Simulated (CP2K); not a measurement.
## Inner-shell spectrum of aminoacetonitrile

Where do the core excitations of aminoacetonitrile lie (C K and N K edges), and which settings decide that?

Program: CP2K 2026.2. Level of theory: linear-response TDDFT with core-valence separation, all-electron GAPW. Results are calculated unless marked as measured.

## (1) Starting point

Bond lengths: N1–C2 1.162 Å, C2–C3 1.477 Å, C3–N4 1.467 Å, C3–H5 1.095 Å, C3–H6 1.095 Å, N4–H7 1.020 Å, N4–H8 1.019 Å. Angles: N1–C2–C3 178.6°, C2–C3–N4 113.1°, C2–C3–H5 109.4°, C2–C3–H6 109.4°, N4–C3–H5 108.6°, N4–C3–H6 108.8°, H5–C3–H6 107.3°, C3–N4–H7 109.3°, C3–N4–H8 109.3°, H7–N4–H8 106.4°.

## (2) Geometry

The start structure is a rough guess, built from the bonding pattern.

File run.inp:

```
&GLOBAL
  PROJECT mol
  RUN_TYPE GEO_OPT
  PRINT_LEVEL LOW
  PREFERRED_DIAG_LIBRARY SCALAPACK
&END GLOBAL
&MOTION
  &GEO_OPT
    OPTIMIZER BFGS
    MAX_ITER 60
    MAX_FORCE 6.0E-4
    MAX_DR 6.0E-3
    RMS_DR 3.0E-3
  &END GEO_OPT
&END MOTION
&FORCE_EVAL
  &DFT
    BASIS_SET_FILE_NAME BASIS_MOLOPT_UZH
    POTENTIAL_FILE_NAME POTENTIAL_UZH
    CHARGE 0
    &MGRID
      CUTOFF 320
      REL_CUTOFF 40
    &END MGRID
    &SCF
      EPS_SCF 1.0E-6
      MAX_SCF 60
    &END SCF
    &XC
      &XC_FUNCTIONAL PBE
      &END XC_FUNCTIONAL
    &END XC
  &END DFT
  &SUBSYS
    &CELL
      ABC 12 12 12
      PERIODIC XYZ
    &END CELL
    &TOPOLOGY
      &CENTER_COORDINATES
      &END CENTER_COORDINATES
    &END TOPOLOGY
    &COORD
      N     2.442900   -0.747300   -0.062600
      C     1.406700   -0.223800   -0.026000
      C     0.092300    0.444600    0.056200
      N    -1.012500   -0.399400   -0.412500
      H     0.110900    1.360500   -0.543500
      H    -0.102000    0.738100    1.093500
      H    -1.043000   -1.254200    0.143700
      H    -1.895400    0.081500   -0.249000
    &END COORD
    &KIND N
      BASIS_SET TZV2P-MOLOPT-PBE-GTH-q5
      POTENTIAL GTH-PBE-q5
    &END KIND
    &KIND C
      BASIS_SET TZV2P-MOLOPT-PBE-GTH-q4
      POTENTIAL GTH-PBE-q4
    &END KIND
    &KIND H
      BASIS_SET TZV2P-MOLOPT-PBE-GTH-q1
      POTENTIAL GTH-PBE-q1
    &END KIND
  &END SUBSYS
&END FORCE_EVAL
```

On the command line:

```
OMP_NUM_THREADS=2 cp2k.psmp -i run.inp -o run.out
```

Numbers of over 12 decimals in the logs are rounded to 6 here.

The program printed:

```text
 [... set-up and first SCF ...]
    15 DIIS/Diag.  0.56E-06    1.0     0.00000043       -33.6124539770 -6.73E-12
  *** SCF run converged in    15 steps ***
  Electronic density on regular grids:        -22.0000000000       -0.0000000000
  Core density on regular grids:               21.9999999987       -0.0000000013
  Total charge density on r-space grids:       -0.0000000013
  Total charge density g-space grids:          -0.0000000013
  Overlap energy of the core charge distribution:               6.90315e-06
[...]
Total charge density on r-space grids:       -0.0000000012
  Total charge density g-space grids:          -0.0000000012
  Overlap energy of the core charge distribution:               6.41596e-06
  Self energy of the core charge distribution:                -81.983669
  Core Hamiltonian energy:                                     24.757214
  Hartree energy:                                              33.495988
  Exchange-correlation energy:                                 -9.883945
  Total energy:                                               -33.614405
 ENERGY| Total FORCE_EVAL ( QS ) energy [hartree]            -33.614405
```

The job ended after 2.3 min (2 threads of Arm Neoverse V2, shared host; peak memory 0.98 GiB).

The optimisation converged. Bond lengths (Å): N1–C2 1.164, C2–C3 1.467, C3–N4 1.471, N–H 1.021, C–H 1.101 to 1.108.

## (3) C K edge, PBEh(45%), aug-cc-pVDZ

One atom of each bonding pattern is excited: C2 (bonded to C and N) and C3 (bonded to C, N and 2 H).

File run.inp:

```
&GLOBAL
  PROJECT mol
  RUN_TYPE ENERGY
  PRINT_LEVEL LOW
  PREFERRED_DIAG_LIBRARY SCALAPACK
&END GLOBAL
&FORCE_EVAL
  &DFT
    BASIS_SET_FILE_NAME EMSL_BASIS_SETS
    POTENTIAL_FILE_NAME POTENTIAL
    AUTO_BASIS RI_XAS MEDIUM
    CHARGE 0
    &MGRID
      CUTOFF 300
      REL_CUTOFF 50
      NGRIDS 5
    &END MGRID
    &QS
      METHOD GAPW
    &END QS
    &POISSON
      PERIODIC NONE
      PSOLVER WAVELET
    &END POISSON
    &SCF
      SCF_GUESS ATOMIC
      EPS_SCF 1.0E-07
      MAX_SCF 60
    &END SCF
    &XC
      &XC_FUNCTIONAL
        &HYB_GGA_XC_PBEH
          _BETA 0.45
        &END HYB_GGA_XC_PBEH
      &END XC_FUNCTIONAL
      &HF
        FRACTION 0.45
        &MEMORY
          MAX_MEMORY 4800
        &END MEMORY
      &END HF
    &END XC
    &XAS_TDP
      &DONOR_STATES
        DEFINE_EXCITED BY_INDEX
        ATOM_LIST 2 3
        STATE_TYPES 1s 1s
        N_SEARCH 4
        LOCALIZE
      &END DONOR_STATES
      TAMM_DANCOFF T
      N_EXCITED 30
      GRID C 150 200
      &KERNEL
        RI_REGION 3
        &XC_FUNCTIONAL
          &HYB_GGA_XC_PBEH
            _BETA 0.45
          &END HYB_GGA_XC_PBEH
        &END XC_FUNCTIONAL
        &EXACT_EXCHANGE
          FRACTION 0.45
        &END EXACT_EXCHANGE
      &END KERNEL
    &END XAS_TDP
    &LOCALIZE
    &END LOCALIZE
  &END DFT
  &SUBSYS
    &CELL
      ABC 13 13 13
      PERIODIC NONE
    &END CELL
    &TOPOLOGY
      &CENTER_COORDINATES
      &END CENTER_COORDINATES
    &END TOPOLOGY
    &COORD
      N     2.438018   -0.700302   -0.057779
      C     1.386750   -0.201433   -0.022252
      C     0.072354    0.443122    0.074962
      N    -1.000466   -0.440072   -0.408498
      H     0.094568    1.344034   -0.557017
      H    -0.037540    0.790439    1.121134
      H    -1.056674   -1.277775    0.173870
      H    -1.897011    0.041988   -0.324420
    &END COORD
    &KIND N
      BASIS_SET aug-cc-pVDZ
      POTENTIAL ALL
    &END KIND
    &KIND C
      BASIS_SET aug-cc-pVDZ
      POTENTIAL ALL
    &END KIND
    &KIND H
      BASIS_SET aug-cc-pVDZ
      POTENTIAL ALL
    &END KIND
  &END SUBSYS
&END FORCE_EVAL
```

The program printed:

```text
[banner, memory and clock lines left out]
 [... set-up lines ...]
 [... banner ...]
 TOTAL NUMBERS AND MAXIMUM NUMBERS
  Total number of            - Atomic kinds:                                   3
                             - Atoms:                                          8
                             - Shell sets:                                    52
                             - Shells:                                        56
                             - Primitive Cartesian functions:                 96
                             - Cartesian basis functions:                    136
                             - Spherical basis functions:                    128
  Maximum angular momentum of the orbital basis functions:                     2
 SCF PARAMETERS         Density guess:                                    ATOMIC
                        max_scf:                                              60
                        max_scf_history:                                       0
                        max_diis:                                              4
                        eps_scf:                                        1.00E-07
                        eps_scf_history:                                0.00E+00
                        eps_diis:                                       1.00E-01
                        eps_eigval:                                     1.00E-05
                        level_shift [a.u.]:                             0.000000
                        Mixing method:                           DIRECT_P_MIXING
                        No outer SCF
 Extrapolation method: initial_guess
 Number of electrons:                                                         30
 Number of occupied orbitals:                                                 15
 Number of molecular orbitals:                                                15
 Number of orbital functions:                                                128
 Number of independent orbital functions:                                    128
 SCF WAVEFUNCTION OPTIMIZATION
  Step     Update method      Time    Convergence         Total energy    Change
     1 P_Mix/Diag. 0.40E+00    6.1     0.49729030      -188.7012308407 -1.89E+02
     2 P_Mix/Diag. 0.40E+00    2.2     0.35516186      -188.2469134834  4.54E-01
     3 P_Mix/Diag. 0.40E+00    2.1     0.19552478      -188.0599844366  1.87E-01
     4 P_Mix/Diag. 0.40E+00    2.1     0.12863578      -187.9804141285  7.96E-02
     5 P_Mix/Diag. 0.40E+00    2.1     0.08180039      -187.9447768008  3.56E-02
     6 DIIS/Diag.  0.59E-02    2.0     0.06800708      -187.9278903322  1.69E-02
     7 DIIS/Diag.  0.14E-02    2.0     0.00281325      -187.9092670880  1.86E-02
     8 DIIS/Diag.  0.10E-02    2.0     0.00114942      -187.9092715923 -4.50E-06
     9 DIIS/Diag.  0.13E-02    2.0     0.00040863      -187.9092713749  2.17E-07
    10 DIIS/Diag.  0.20E-03    2.0     0.00023656      -187.9092721277 -7.53E-07
    11 DIIS/Diag.  0.51E-04    2.0     0.00002906      -187.9092721530 -2.52E-08
    12 DIIS/Diag.  0.34E-04    2.0     0.00001073      -187.9092721541 -1.17E-09
    13 DIIS/Diag.  0.22E-05    2.0     0.00000194      -187.9092721546 -4.74E-10
    14 DIIS/Diag.  0.21E-05    2.0     0.00000176      -187.9092721546 -9.61E-12
    15 DIIS/Diag.  0.20E-05    2.0     0.00000063      -187.9092721546 -2.22E-12
    16 DIIS/Diag.  0.80E-06    2.0     0.00000022      -187.9092721546 -1.17E-12
    17 DIIS/Diag.  0.26E-06    2.0     0.00000012      -187.9092721546 -4.26E-13
    18 DIIS/Diag.  0.13E-06    2.0     0.00000005      -187.9092721546 -1.42E-13
  *** SCF run converged in    18 steps ***
  Electronic density on regular grids:        -22.5185291917        7.4814708083
  Core density on regular grids:               30.0000000000       -0.0000000000
  Hard and soft densities (Lebedev):         -134.8741601826     -127.3926891858
  Total Rho_soft + Rho1_hard - Rho1_soft      -30.0000001886
  Total charge density (r-space):              -0.0000001886
  Total Rho_soft + Rho0_soft (g-space):        -0.0000002327
  Overlap energy of the core charge distribution:               2.47196e-05
  Self energy of the core charge distribution:               -159.466543
  Core Hamiltonian energy:                                    -27.729104
  Hartree energy:                                              59.131614
  Exchange-correlation energy:                                 -6.028490
  Hartree-Fock Exchange energy:                               -11.210974
  GAPW| Exc from hard and soft atomic rho1:                    -8.621235
  GAPW| local Eh = 1 center integrals:                        -33.984565
  Total energy:                                              -187.909272
  !===========================================================================!
  !                              XAS TDP                                      !
  !    Starting TDDFPT driven X-rays absorption spectroscopy calculations     !
  !===========================================================================!
  # Create and initialize the XAS_TDP environment
 LOCALIZE| The spread relative to a set of orbitals is computed
 LOCALIZE| Orbitals to be localized: Those with index between          1 and        4
 LOCALIZE| Spread defined by the Berry phase operator
 LOCALIZE| Optimal unitary transformation generated by Jacobi algorithm
  XAS_TDP| Reference calculation: Restricted Closed-Shell Kohn-Sham
  XAS_TDP| Tamm-Dancoff Approximation (TDA): On
  XAS_TDP| Transition Dipole Representation: VELOCITY
  XAS_TDP| EPS_PGF_XAS: 1.0E-05 (= EPS_PGF_ORB)
  XAS_TDP| EPS_FILTER: 1.0E-10
  XAS_TDP| Radial Grid(s) Info: Kind,  na,  nr
                                   C, 150, 200
  XAS_TDP| RI Region's Radius:  3.00 Ang
  XAS_TDP| XC Kernel Functional(s) used for the kernel:
 [... set-up lines ...]
  XAS_TDP| Exact Exchange Kernel: Yes
  EXACT_EXCHANGE| Scale: 0.450
  EXACT_EXCHANGE| Potential : Coulomb
  EXACT_EXCHANGE| EPS_SCREENING: 1.0E-08
  XAS_TDP| Overlap matrix occupation:  1.00
  # Localizing core orbitals for better identification
    Spread Functional     sum_in -w_i ln(|z_in|^2)    sum_in w_i(1-|z_in|^2)
                          sum_in w_i(1-|z_in|^2)/n
    Initial Spread (Berry) :                 0.3391416262        0.3388198829
                                             0.0847049707
    Localization by iterative Jacobi rotation
    Localization  for spin   1 converged in      2 iterations
    Spread Functional     sum_in -w_i ln(|z_in|^2)    sum_in w_i(1-|z_in|^2)
                          sum_in w_i(1-|z_in|^2)/n
    Total Spread (Berry) :                   0.3386208650        0.3383002416
                                             0.0845750604
  # Diagonalize localized MOs wrt the KS matrix in the subspace of each excited
    atom for better donor state identification.
  # Assign the relevant subset of the    4  lowest energy MOs to excited atoms
                    Associated    Associated        Distance to   MO spread (Ang^2)
  Spin  MO index    atom index     atom kind    MO center (Ang)   -w_i ln(|z_ij|^2)
     1         3             3             C          6.360E-05           2.756E-02
     1         4             2             C          4.100E-05           2.758E-02
  # Integrating the xc kernel on the atomic grids ...
      Excited atom, natoms in RI_REGION:
                 2                    7
                 3                    8
  # Computing the RI 3-center Coulomb integrals ...
  # Computing the RI 3-center Exchange integrals for batch    1(/   1) of 2 atoms of kind: C
  # Start of calculations for donor state of type 1s for atom   2 of kind C
    The following localized MO(s) have been associated with the donor state(s)
    based on the overlap with the components of a minimal STO basis:
                                             Spin   MO index     overlap(sum)
                                                1          4          0.99725
    The next best overlap for spin 1 is 0.00000 for MO with index    1
    Mulliken population analysis retricted to the associated MO(s) yields:
                                                  Spin  MO index     charge
                                                     1         4      0.998
    Calculations done:
    First singlet XAS excitation energy (eV):                282.378986
  # Start of calculations for donor state of type 1s for atom   3 of kind C
    The following localized MO(s) have been associated with the donor state(s)
    based on the overlap with the components of a minimal STO basis:
                                             Spin   MO index     overlap(sum)
                                                1          3          0.99325
    The next best overlap for spin 1 is 0.00000 for MO with index    1
    Mulliken population analysis retricted to the associated MO(s) yields:
                                                  Spin  MO index     charge
                                                     1         3      0.993
    Calculations done:
    First singlet XAS excitation energy (eV):                285.023711
  !===========================================================================!
  !     End of TDDFPT driven X-rays absorption spectroscopy calculations      !
  !===========================================================================!
 ENERGY| Total FORCE_EVAL ( QS ) energy [hartree]           -187.909272
```

Run time: 50 s. Hardware: 2 threads; peak memory 1.4 GiB.

128 basis functions. The leading line of an atom is its first one with 35 % of the strongest within 2.5 eV of its lowest line over the strength cut. The first lines with a strength over 0.0015, states within 0.01 eV together:

```tsv
atom	energy (eV)	states	strength, one atom
C2 (bonded to C and N)	282.38	1	0.0520
	282.57	1	0.0569
	285.09	1	0.0017
	286.01	1	0.0032
	287.26	1	0.0054
	287.44	1	0.0021
	287.78	1	0.0048
C3 (bonded to C, N and 2 H)	285.02	1	0.0132
	285.78	1	0.0149
	286.08	1	0.0039
	286.83	1	0.0068
	287.11	1	0.0239
	287.18	1	0.0022
	287.62	1	0.0204
```

On this uncorrected scale the thresholds (GW2X ionisation energy less its shift, from the run below) lie at C2 287.3 and C3 288.2 eV; lines above them are discretised continuum.

Broadened with Gaussians of full width 0.5 eV, alike atoms added (oscillator strength per eV; rows of zeros left out):

```tsv
E (eV)	sum	C2	C3
281.75	0.001	0.001	0.000
282.00	0.023	0.023	0.000
282.25	0.116	0.116	0.000
282.50	0.184	0.184	0.000
282.75	0.095	0.095	0.000
283.00	0.015	0.015	0.000
283.25	0.001	0.001	0.000
284.50	0.001	0.000	0.001
284.75	0.012	0.001	0.011
285.00	0.027	0.003	0.024
285.25	0.018	0.002	0.015
285.50	0.015	0.001	0.014
285.75	0.033	0.003	0.030
286.00	0.029	0.006	0.023
286.25	0.013	0.005	0.008
286.50	0.008	0.002	0.006
286.75	0.025	0.001	0.023
287.00	0.058	0.005	0.052
287.25	0.064	0.014	0.050
287.50	0.057	0.015	0.042
287.75	0.045	0.013	0.032
288.00	0.017	0.008	0.009
288.25	0.009	0.003	0.006
288.50	0.017	0.005	0.012
288.75	0.049	0.010	0.039
289.00	0.099	0.007	0.092
289.25	0.096	0.004	0.092
289.50	0.051	0.003	0.048
289.75	0.020	0.003	0.016
290.00	0.010	0.004	0.006
290.25	0.016	0.005	0.011
290.50	0.015	0.006	0.010
290.75	0.017	0.009	0.009
291.00	0.020	0.010	0.009
291.25	0.016	0.007	0.010
291.50	0.010	0.004	0.006
291.75	0.008	0.004	0.004
292.00	0.014	0.007	0.007
292.25	0.017	0.008	0.009
292.50	0.011	0.005	0.006
292.75	0.012	0.010	0.003
293.00	0.021	0.015	0.005
293.25	0.022	0.008	0.014
293.50	0.021	0.004	0.017
293.75	0.022	0.007	0.016
294.00	0.016	0.003	0.012
294.25	0.009	0.001	0.008
```

## (4) GW2X correction, C K edge

Changed: GW2X switched on. The orbitals of the earlier run with this functional and basis are copied in, so most of the SCF is skipped.

run.inp: that of step 3 with these lines changed.

```diff
@@ -25,3 +25,3 @@
     &SCF
-      SCF_GUESS ATOMIC
+      SCF_GUESS RESTART
       EPS_SCF 1.0E-07
@@ -64,2 +64,4 @@
       &END KERNEL
+      &GW2X
+      &END GW2X
     &END XAS_TDP
```

The program printed:

```text
 [... SCF ...]
 Total energy:                                              -187.909272
 [...]
  # Start of calculations for donor state of type 1s for atom   2 of kind C
    The following localized MO(s) have been associated with the donor state(s)
    based on the overlap with the components of a minimal STO basis:
                                             Spin   MO index     overlap(sum)
                                                1          4          0.99725
    The next best overlap for spin 1 is 0.00000 for MO with index    1
    Mulliken population analysis retricted to the associated MO(s) yields:
                                                  Spin  MO index     charge
                                                     1         4      0.998
    - GW2X correction for donor MO with spin  1 and MO index    4:
                             iteration                convergence (eV)
                                     1                       10.980668
                                     2                        1.439490
                                     3                        0.011421
                                     4                        0.000001
      Final GW2X shift for this donor MO (eV):   6.701083
    Calculations done:
    First singlet XAS excitation energy (eV):                289.080069
    Ionization potentials for XPS (GW2X):                    293.960898
  # Start of calculations for donor state of type 1s for atom   3 of kind C
    The following localized MO(s) have been associated with the donor state(s)
    based on the overlap with the components of a minimal STO basis:
                                             Spin   MO index     overlap(sum)
                                                1          3          0.99325
    The next best overlap for spin 1 is 0.00000 for MO with index    1
    Mulliken population analysis retricted to the associated MO(s) yields:
                                                  Spin  MO index     charge
                                                     1         3      0.993
    - GW2X correction for donor MO with spin  1 and MO index    3:
                             iteration                convergence (eV)
                                     1                       11.429156
                                     2                        1.293690
                                     3                        0.008148
      Final GW2X shift for this donor MO (eV):   6.349899
    Calculations done:
    First singlet XAS excitation energy (eV):                291.373609
    Ionization potentials for XPS (GW2X):                    294.596094
  !===========================================================================!
  !     End of TDDFPT driven X-rays absorption spectroscopy calculations      !
  !===========================================================================!
 ENERGY| Total FORCE_EVAL ( QS ) energy [hartree]           -186.961849
```

Elapsed: 17 s, on 2 threads; peak memory 1.4 GiB.

The closing ENERGY line (-186.962 Ha) differs from the SCF total energy (-187.909 Ha); it is printed after the GW2X step and isn't used here.

Against PBEh(45%) in aug-cc-pVDZ, the leading lines move by +6.70 eV (C2, to 289.08) and +6.35 eV (C3, to 291.37).

```tsv
atom	GW2X shift (eV)	core ionisation energy (eV)	leading line (eV)	term value (eV)
C2	6.70	293.96	289.08	4.88
C3	6.35	294.60	291.37	3.23
```

(Part 1 of 2 ends here.)

[Banner, clock and machine lines of the logs are left out without a mark of their own.]

[Logs are printed without paths, hosts, clocks, repeated set-up lines and the standing remarks that a program may print on its own settings, such as how far it seeks lower states.]

[Hosts, paths, dates, database ids (printed as entryN), source tags and the programs' standing remarks are cut or masked in the printed files.]
